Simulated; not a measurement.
# H on Al(100): change of the work function, part 3 of 6

How does H on the bridge site change the work function of Al(100) as the layer fills?

Plane-wave DFT, r2SCAN, built-in PAW (the session's first sound run).

So far, work function, upper face (eV): step 2 (the clean slab) 4.40; step 3 (37 atoms, coverage 0.111 ML, cell 3x3) 4.37.

### Step 4. The covered slab, k-mesh 5×5×1, coverage 0.25 ML

System of this step: Al16H (H/Al(100)). The cell holds 17 atoms: 16 Al and 1 H. Its edges and angles: a = 5.728 Å, b = 5.728 Å, c = 24.626 Å, α = 90.0°, β = 90.0°, γ = 90.0°. Vacuum lies along c.

Another coverage, to see how the dipoles act on each other as their distance changes.

input.yaml

```yaml
crystal:
  lattice:
    - [5.7275649276, 0.0, 0.0]
    - [0.0, 5.7275649276, 0.0]
    - [0.0, 0.0, 24.625839563]
  atoms:
    - { symbol: Al, position: [0.25, 0.25, 0.3654697732] }
    - { symbol: Al, position: [0.0, 0.0, 0.4477004721] }
    - { symbol: Al, position: [0.25, 0.25, 0.5317231692] }
    - { symbol: Al, position: [0.0, 0.0, 0.6138207706] }
    - { symbol: Al, position: [0.25, 0.75, 0.3654697732] }
    - { symbol: Al, position: [0.0, 0.5, 0.4477004721] }
    - { symbol: Al, position: [0.25, 0.75, 0.5317231692] }
    - { symbol: Al, position: [0.0, 0.5, 0.6138207706] }
    - { symbol: Al, position: [0.75, 0.25, 0.3654697732] }
    - { symbol: Al, position: [0.5, 0.0, 0.4477004721] }
    - { symbol: Al, position: [0.75, 0.25, 0.5317231692] }
    - { symbol: Al, position: [0.5, 0.0, 0.6138207706] }
    - { symbol: Al, position: [0.75, 0.75, 0.3654697732] }
    - { symbol: Al, position: [0.5, 0.5, 0.4477004721] }
    - { symbol: Al, position: [0.75, 0.75, 0.5317231692] }
    - { symbol: Al, position: [0.5, 0.5, 0.6138207706] }
    - { symbol: H, position: [0.25, 0.0, 0.6345302268] }
kpoints:
  mp_grid: { grid: [5, 5, 1] }
hamiltonian:
  xc: r2scan
scf:
  occupations: { method: fermi_dirac, width: 0.1 }
  convergence: { dr2_threshold: 1.0e-08 }
efield:
  axis: 3
  dipole_correction: true
  ramp_position: 0.97
  ramp_width: 0.06
relax:
  f_tol: 0.02
  max_steps: 60
  constraints: [{ sites: [0, 1, 4, 5, 8, 9, 12, 13] }]
output:
  bader: true
  dos: { projected: true, e_range: [-8, 4] }
  write_potential: true
  write_density: true
  volumetric_format: npy
  elf: true
```

The run is started by

```sh
$ dft run input.yaml --threads 4 --pin off --max-ram 6144MiB --backend cpu --events-out ev --progress --plain --runs-dir out
```

Numbers of over 12 decimals in the logs are rounded to 6 here.

The log of the run:

```text
[...]
Crystal: 17 atoms, lattice volume = 807.851 Å³
Basis set: ecut = 500 eV, 20565 PW (Γ), exchange–correlation on 180×180×720 points (64 copies of the dense FFT grid, shifted against one another)
Bands: 42, of which v1, the nominal top of the filled ones, is band 25 counted from 1 (24 counted from 0)
Symmetry: 4 space group operations
[...]
k-points: 9 of 25
[...]
SCF iter   1: F=—  HF=-8657.155630 eV  |F-HF|=—  |Δ(HF+E_count)|=         —  Δρ=2.38e-3  dr2=1.08e-1  dr2_τ=6.50e-2  ethr=1.77e-3  p=0.001 e·Å  D=3.01e-4 V/Å  ΔV_dip=-0.01 eV  dr2_dipole=7.00e-4  V_vac-E_F(+/−)=4.14/4.14 eV  ⟨swp⟩=13.8  Hψ=2528  notcnv=0  defer=2
[...]
SCF iter   8: F=-8657.237561 eV  HF=-8657.237561 eV  |F-HF|=9.46e-10  |Δ(HF+E_count)|=   7.13e-9  Δρ=3.04e-7  dr2=1.41e-9  dr2_τ=6.22e-12  ethr=2.04e-11  p=0.029 e·Å  D=6.43e-3 V/Å  ΔV_dip=-0.16 eV  dr2_dipole=1.16e-11  V_vac-E_F(+/−)=4.24/4.39 eV  ⟨swp⟩=17.9  Hψ=2810  notcnv=0
SCF 1 converged in 8 iterations: F = -8657.237561 eV  dr2 = 1.41e-9
[...]
relax step   1: F+E_penalty+E_count = -8657.23756088 eV  Δ(F+E_penalty+E_count) = +0.000e0 eV  max|allowed force component| = 2.147e0 eV/Å  Δτ_max = 0.0000 Å  (8 SCF iters, accepted)
[...]
SCF iter   8: F=-8657.653017 eV  HF=-8657.653017 eV  |F-HF|=7.15e-10  |Δ(HF+E_count)|=   1.45e-8  Δρ=2.20e-7  dr2=6.24e-10  dr2_τ=4.03e-12  ethr=2.04e-11  p=0.025 e·Å  D=5.62e-3 V/Å  ΔV_dip=-0.14 eV  dr2_dipole=6.02e-11  V_vac-E_F(+/−)=4.26/4.39 eV  ⟨swp⟩=17.0  Hψ=2668  notcnv=0
SCF 2 converged in 8 iterations: F = -8657.653017 eV  dr2 = 6.24e-10
[...]
relax step   2: F+E_penalty+E_count = -8657.65301658 eV  Δ(F+E_penalty+E_count) = -4.155e-1 eV  max|allowed force component| = 1.218e0 eV/Å  Δτ_max = 0.1947 Å  (8 SCF iters, accepted)
SCF iter   1: F=—  HF=-8657.861720 eV  |F-HF|=—  |Δ(HF+E_count)|=         —  Δρ=3.46e-3  dr2=7.52e-2  dr2_τ=4.71e-3  ethr=2.53e-3  p=0.025 e·Å  D=5.62e-3 V/Å  ΔV_dip=-0.14 eV  dr2_dipole=9.86e-5  V_vac-E_F(+/−)=4.26/4.40 eV  ⟨swp⟩=3.3  Hψ=934  notcnv=0  defer=15
[...]
SCF iter   7: F=-8657.841298 eV  HF=-8657.841298 eV  |F-HF|=4.56e-9  |Δ(HF+E_count)|=   9.75e-8  Δρ=6.89e-7  dr2=7.20e-9  dr2_τ=4.89e-11  ethr=2.04e-11  p=0.012 e·Å  D=2.63e-3 V/Å  ΔV_dip=-0.06 eV  dr2_dipole=1.09e-10  V_vac-E_F(+/−)=4.33/4.39 eV  ⟨swp⟩=14.3  Hψ=2978  notcnv=0
SCF 3 converged in 7 iterations: F = -8657.841298 eV  dr2 = 7.20e-9
relax step   3: F+E_penalty+E_count = -8657.84129835 eV  Δ(F+E_penalty+E_count) = -1.883e-1 eV  max|allowed force component| = 2.868e-1 eV/Å  Δτ_max = 0.1948 Å  (7 SCF iters, accepted)
[...]
relax step   4: F+E_penalty+E_count = -8657.85863248 eV  Δ(F+E_penalty+E_count) = -1.733e-2 eV  max|allowed force component| = 1.672e-1 eV/Å  Δτ_max = 0.2000 Å  (8 SCF iters, accepted)
SCF iter   1: F=—  HF=-8657.864416 eV  |F-HF|=—  |Δ(HF+E_count)|=         —  Δρ=9.83e-4  dr2=9.73e-3  dr2_τ=3.83e-4  ethr=2.45e-4  p=0.010 e·Å  D=2.35e-3 V/Å  ΔV_dip=-0.06 eV  dr2_dipole=5.97e-4  V_vac-E_F(+/−)=4.33/4.39 eV  ⟨swp⟩=2.4  Hψ=890  notcnv=0  defer=16
[...]
SCF iter   7: F=-8657.867393 eV  HF=-8657.867393 eV  |F-HF|=8.82e-10  |Δ(HF+E_count)|=   1.17e-8  Δρ=2.06e-7  dr2=7.64e-10  dr2_τ=4.45e-12  ethr=2.04e-11  p=0.009 e·Å  D=1.92e-3 V/Å  ΔV_dip=-0.05 eV  dr2_dipole=2.64e-11  V_vac-E_F(+/−)=4.34/4.39 eV  ⟨swp⟩=9.6  Hψ=2292  notcnv=0
SCF 5 converged in 7 iterations: F = -8657.867393 eV  dr2 = 7.64e-10
relax step   5: F+E_penalty+E_count = -8657.86739335 eV  Δ(F+E_penalty+E_count) = -8.761e-3 eV  max|allowed force component| = 1.707e-2 eV/Å  Δτ_max = 0.0508 Å  (7 SCF iters, accepted)
[...]
SCF iter   2: F=-8657.867393 eV  HF=-8657.867393 eV  |F-HF|=2.04e-10  |Δ(HF+E_count)|=  9.77e-10  Δρ=9.28e-8  dr2=1.54e-10  dr2_τ=7.41e-13  ethr=1.56e-12  p=0.009 e·Å  D=1.92e-3 V/Å  ΔV_dip=-0.05 eV  dr2_dipole=2.41e-13  V_vac-E_F(+/−)=4.34/4.39 eV  ⟨swp⟩=8.7  Hψ=2023  notcnv=0
SCF 6 converged in 2 iterations: F = -8657.867393 eV  dr2 = 1.54e-10
[...]
SCF converged after 2 iterations
Free energy (F): -8657.867393 eV
[...]
Internal energy: -8657.614529 eV  (E = F + TS)
E sigma→0 (E₀):  -8657.740961 eV
Entropy (-TS):   -0.252864 eV (-14.874 meV/atom)
Fermi energy:    -0.245173 eV
Dipole field:    D = 0.001921 V/Å  (p = 0.008577 e·Å, saw-weighted, corrected)
Work function:   Φ+ = 4.3408 eV   Φ− = 4.3881 eV
[...]
--- Forces (eV/Å), atoms counted from 1 ---
  atom   1  Al     0.00000000    -0.06038690     0.01050622
  atom   2  Al     0.05458508     0.00000000    -0.03948487
  atom   3  Al     0.00000000     0.00699878     0.00912944
  atom   4  Al    -0.01669611     0.00000000    -0.01080257
  atom   5  Al     0.00000000     0.06038690     0.01050622
  atom   6  Al    -0.06055527     0.00000000     0.01009336
  atom   7  Al     0.00000000    -0.00699878     0.00912944
  atom   8  Al    -0.00700045     0.00000000     0.00154219
  atom   9  Al     0.00000000     0.01302735     0.02411289
  atom  10  Al    -0.05458508     0.00000000    -0.03948487
  atom  11  Al     0.00000000     0.01707248    -0.00903158
  atom  12  Al     0.01669611     0.00000000    -0.01080257
  atom  13  Al     0.00000000    -0.01302735     0.02411289
  atom  14  Al     0.06055527     0.00000000     0.01009336
  atom  15  Al     0.00000000    -0.01707248    -0.00903158
  atom  16  Al     0.00700045     0.00000000     0.00154219
  atom  17  H      0.00000000     0.00000000     0.00786407
  max |Σ_I F_I| component: 5.77e-6 eV/Å
--- Band table (eV; the first three rows and the last of 9) ---
  k-point 0: bands = [... 21 lower, -1.3952, -1.3881, -1.1854, -0.2937, -0.2415, -0.2255, 0.0998, 0.1176, ... 13 higher]
  k-point 1: bands = [... 21 lower, -1.1551, -0.9261, -0.4025, -0.2399, -0.1163, 0.0165, 0.0228, 0.1715, ... 13 higher]
  k-point 2: bands = [... 21 lower, -1.5751, -1.2231, -0.8838, -0.1099, 0.2411, 0.4133, 0.8999, 1.1839, ... 13 higher]
  k-point 8: bands = [... 21 lower, -0.4727, -0.3750, -0.1669, -0.0793, 0.1809, 0.2730, 0.5818, 1.3768, ... 13 higher]
--- Relaxed structure (5 steps of the walk, 5 accepted, 0 SCFs on fresh bases) ---
  F+E_penalty+E_count = -8657.86739335 eV   max|allowed force component| = 1.707e-2 eV/Å
  atoms:
    - { symbol: Al, position: [0.25, 0.25, 0.365470] }
    - { symbol: Al, position: [0.0, 0.0, 0.447700] }
    - { symbol: Al, position: [0.25, 0.246545, 0.532457] }
    - { symbol: Al, position: [-0.00491394, 0.0, 0.615325] }
    - { symbol: Al, position: [0.25, 0.75, 0.365470] }
    - { symbol: Al, position: [0.0, 0.5, 0.447700] }
    - { symbol: Al, position: [0.25, 0.753455, 0.532457] }
    - { symbol: Al, position: [-0.00373092, 0.5, 0.613070] }
    - { symbol: Al, position: [0.75, 0.25, 0.365470] }
    - { symbol: Al, position: [0.5, 0.0, 0.447700] }
    - { symbol: Al, position: [0.75, 0.250893, 0.531328] }
    - { symbol: Al, position: [0.504914, 0.0, 0.615325] }
    - { symbol: Al, position: [0.75, 0.75, 0.365470] }
    - { symbol: Al, position: [0.5, 0.5, 0.447700] }
    - { symbol: Al, position: [0.75, 0.749107, 0.531328] }
    - { symbol: Al, position: [0.503731, 0.5, 0.613070] }
    - { symbol: H, position: [0.25, 0.0, 0.656403] }
--- Bader charges: 17 sites ---
  site symbol  charge [e]  shift [e]
     0     Al      0.0088     0.0000
     1     Al     -0.0080     0.0000
     2     Al     -0.0546     0.0000
     3     Al      0.4957     0.0002
     4     Al      0.0088     0.0000
     5     Al      0.0039     0.0000
     6     Al     -0.0548     0.0000
     7     Al     -0.0665     0.0000
     8     Al      0.0022     0.0000
     9     Al     -0.0080     0.0000
    10     Al      0.0409     0.0000
    11     Al      0.4957     0.0002
    12     Al      0.0022     0.0000
    13     Al      0.0039     0.0000
    14     Al      0.0409     0.0000
    15     Al     -0.0665     0.0000
    16      H     -0.8447     0.0003
  estimated error of the sums over rays = 3.9e-4 e
```

It took 2.2 min on 4 threads of Arm Neoverse V2, shared host; peak memory 2.5 GiB; 8.7 min of CPU time.

Relaxation path:

```
step  energy less that of the first step (eV)  largest force component (eV/Å)
   1                                   0.0000                          2.1468
   2                                  -0.4155                          1.2181
   3                                  -0.6037                          0.2868
   4                                  -0.6211                          0.1672
   5                                  -0.6298                          0.0171
```

The run keeps the 4 symmetry operations that it works with, so distortions that break them were not tested.

The atoms that moved most (Å):

```
atom      dx      dy      dz  length
 H17   0.000   0.000   0.539   0.539
Al12   0.028   0.000   0.037   0.047
 Al4  -0.028   0.000   0.037   0.047
Al16   0.021   0.000  -0.018   0.028
 Al8  -0.021   0.000  -0.018   0.028
 Al7   0.000   0.020   0.018   0.027
 Al3   0.000  -0.020   0.018   0.027
Al15   0.000  -0.005  -0.010   0.011
```

The relaxed structure:

```xyz
17
Lattice="5.7276 0.0000 0.0000 0.0000 5.7276 0.0000 0.0000 0.0000 24.6258" Properties=species:S:1:pos:R:3
Al    1.4319    1.4319    9.0000
Al    0.0000    0.0000   11.0250
Al    1.4319    1.4121   13.1122
Al   -0.0281    0.0000   15.1529
Al    1.4319    4.2957    9.0000
Al    0.0000    2.8638   11.0250
Al    1.4319    4.3155   13.1122
Al   -0.0214    2.8638   15.0974
Al    4.2957    1.4319    9.0000
Al    2.8638    0.0000   11.0250
Al    4.2957    1.4370   13.0844
Al    2.8919    0.0000   15.1529
Al    4.2957    4.2957    9.0000
Al    2.8638    2.8638   11.0250
Al    4.2957    4.2906   13.0844
Al    2.8852    2.8638   15.0974
H     1.4319    0.0000   16.1645
```

Numbers from this step:

```yaml
energy_at_zero_smearing: -8657.7410 eV
work_function_upper_face: 4.341 eV
work_function_lower_face: 4.388 eV
dipole_along_the_normal: 0.008577 e·Å
step_between_the_vacuum_levels: -0.04731 eV
```

The density of states has structure finer than the step of the table below, so its rows give means over 0.25 eV, whole bins alone (the curve runs from -8 to 1.98 eV). Peaks (eV: height): -6.710: 11.3, -4.480: 13.2, -3.760: 12.9, 0.450: 14.0, 0.570: 13.6, 1.620: 11.3, 1.800: 15.8.

Density of states against energy, zero at the Fermi level; means over each step:

```
energy (eV)  density of states (states/eV a cell)
      -7.75                                  2.24
      -7.50                                  3.32
      -7.25                                  3.99
      -7.00                                  3.07
      -6.75                                  4.32
      -6.50                                  6.59
      -6.25                                  3.84
      -6.00                                  4.16
      -5.75                                  4.08
      -5.50                                  2.53
      -5.25                                  3.76
      -5.00                                  5.06
      -4.75                                  6.16
      -4.50                                  6.20
      -4.25                                  4.14
      -4.00                                  5.16
      -3.75                                  6.02
      -3.50                                  4.18
      -3.25                                  5.18
      -3.00                                  6.93
      -2.75                                  4.68
      -2.50                                  6.11
      -2.25                                  6.49
      -2.00                                  6.89
      -1.75                                  7.10
      -1.50                                  5.46
      -1.25                                  5.23
      -1.00                                  5.23
      -0.75                                  7.55
      -0.50                                  6.67
      -0.25                                  6.20
       0.00                                  6.75
       0.25                                  4.55
       0.50                                  10.7
       0.75                                  5.30
       1.00                                  5.71
       1.25                                  5.67
       1.50                                  6.85
       1.75                                  9.36
```

Projected DOS per atom over height of the atomic layer and energy from the Fermi level. Layers: Al4 Al4 Al4 Al4 H from below.

Ten even steps from '_' (0.032 states/eV) to '@' (0.566 states/eV), each cell a mean:
```
@@****@@__
##====**__
##====**__
##@@@@**__
@@==++@@__
@@++++@@__
%%====##__
##++++**__
%%####**..
##******__
##==++**__
##++++**..
++++++++..
====++==__
++****++--
========..
::::::::--
--====----
==****==::
::------::
--==----==
..----....
```
Columns: height of the atomic layer (Å) from 9 to 16.2 (not evenly spaced); rows upwards: energy from the Fermi level (eV) from -7.96 to 1.95.

ELF in the ca plane at fractional y = 0.000, with atoms of Al and H within 0.2 Å of it. It is the smooth field of the valence electrons, not physical close to the nuclei.

Values in units of 1e-1, 8 rows by 16 columns, each cell a mean:
```
2.7 3.7 4.6 1.8 4.7 3.6 4.5 2.3 5.4 2.9 0.2 0.0 0.0 0.0 0.0 0.0
5.6 6.9 6.1 6.2 5.7 6.0 5.8 7.3 7.9 3.4 0.3 0.0 0.0 0.0 0.0 0.0
5.1 6.3 6.0 5.6 5.7 5.5 5.6 6.6 7.8 3.4 0.3 0.0 0.0 0.0 0.0 0.0
2.0 2.9 4.0 1.0 4.2 3.0 4.1 1.3 4.3 2.7 0.2 0.0 0.0 0.0 0.0 0.0
2.8 3.6 4.7 1.8 4.8 3.5 5.1 2.0 6.7 4.3 0.3 0.0 0.0 0.0 0.0 0.0
5.8 6.8 6.2 6.3 5.9 5.9 6.5 5.3 9.8 8.6 1.2 0.0 0.0 0.0 0.0 0.0
5.2 6.1 6.0 5.5 5.8 5.4 6.3 4.9 9.5 7.8 0.9 0.0 0.0 0.0 0.0 0.0
2.1 2.9 4.0 1.0 4.3 3.0 4.5 1.4 5.2 3.2 0.2 0.0 0.0 0.0 0.0 0.0
```
Columns run along c (16.0 Å, from fractional 0.31 to 0.96 of the cell), rows up along a (5.7 Å). Atoms in or near the plane, at fractional coordinates: Al at (0.45, 0.00), Al at (0.62, 0.00), Al at (0.45, 0.50), Al at (0.62, 0.50), H at (0.66, 0.25).

Electrostatic potential energy in the ca plane at fractional y = 0.000, with atoms of Al and H within 0.2 Å of it. With pseudopotentials it is smooth inside the atoms' cores, unlike the true potential.

Values in eV, 8 rows by 16 columns, each cell a mean:
```
  3   2  -6 -14  -8   1  -4 -14 -10   3   4   4   4   4   4   4
  2   0   0  -5  -1   0   0  -5  -1   3   4   4   4   4   4   4
  3   0  -1  -9  -2   0  -1  -9  -3   3   4   4   4   4   4   4
  4   2  -7 -12  -9   2  -5 -12 -11   3   4   4   4   4   4   4
  3   2  -6 -15  -8   1  -4 -15  -9   3   4   4   4   4   4   4
  2   0   0  -5  -1  -1   0  -4 -11   1   4   4   4   4   4   4
  3   0  -1  -9  -2   0  -1  -8  -9   2   4   4   4   4   4   4
  4   2  -7 -12  -9   2  -5 -13 -10   3   4   4   4   4   4   4
```
Columns run along c (16.0 Å, from fractional 0.31 to 0.96 of the cell; values clipped at the 3rd and 97th percentile), rows up along a (5.7 Å). Atoms in or near the plane, at fractional coordinates: Al at (0.45, 0.00), Al at (0.62, 0.00), Al at (0.45, 0.50), Al at (0.62, 0.50), H at (0.66, 0.25).

Valence density in the ca plane at fractional y = 0.000, with atoms of Al and H within 0.2 Å of it. It is the smooth field of the valence electrons, not physical close to the nuclei.

Ten steps, logarithmic in the rise over the least value, from '0' (0.0 e/Å³) to '9' (1.2 e/Å³), each cell a mean:
```
23445556544565555565444543100000000000000000
23455566655665555566555542100000000000000000
34556666666666666666666542100000000000000000
34566666666666666666666542100000000000000000
34556666666666666666666542100000000000000000
23455566655665555566555542100000000000000000
23445556544565555565445543100000000000000000
23444555434565555565445543210000000000000000
23455556545565555565556654210000000000000000
34555566666666556666667875310000000000000000
34566666666666666666678996310000000000000000
34566666666666666666678996310000000000000000
34555566666666556666667875310000000000000000
23445556545565555565556654210000000000000000
23444555434565555565444543200000000000000000
```
Columns run along c (16.0 Å, from fractional 0.31 to 0.96 of the cell), rows up along a (5.7 Å). Atoms in or near the plane, at fractional coordinates: Al at (0.45, 0.00), Al at (0.62, 0.00), Al at (0.45, 0.50), Al at (0.62, 0.50), H at (0.66, 0.25).

The relaxation took 5 steps and lowered the energy by 0.63 eV; the largest force on the free atoms ends at 0.017 eV/Å.

By hand: a sheet of dipoles makes a step −p/(ε₀A) in the electron's potential. With e/ε₀ = 180.95 V·Å, p = 0.008577 e·Å and A = 32.80 Å², that is −180.95 × (0.008577) / 32.80 = -0.047 eV, and the two vacuum levels of the run differ by -0.047 eV.

The covered face has 4.34 eV, -0.06 eV against the clean one; the bare back face has moved by -0.02 eV, a measure of how thin the slab is.

(Continued in part 4 of 6.)

[Logs are printed without paths, hosts, clocks, repeated set-up lines and the standing remarks that a program may print on its own settings, such as how far it seeks lower states.]

[Hosts, paths, dates, database ids (printed as entryN), source tags and the programs' standing remarks are cut or masked in the printed files.]

[Maps of the electrostatic potential energy from the program leave out the sawtooth potential of an applied field or a dipole correction, so their vacuum need not be flat; planar profiles and work functions include it.]

[The density of states shown here was stored with 400 of the rows of the run's finer table, so its peaks can read low, often by over a quarter, or be missed, and its means over a window can be off by a tenth or more.]
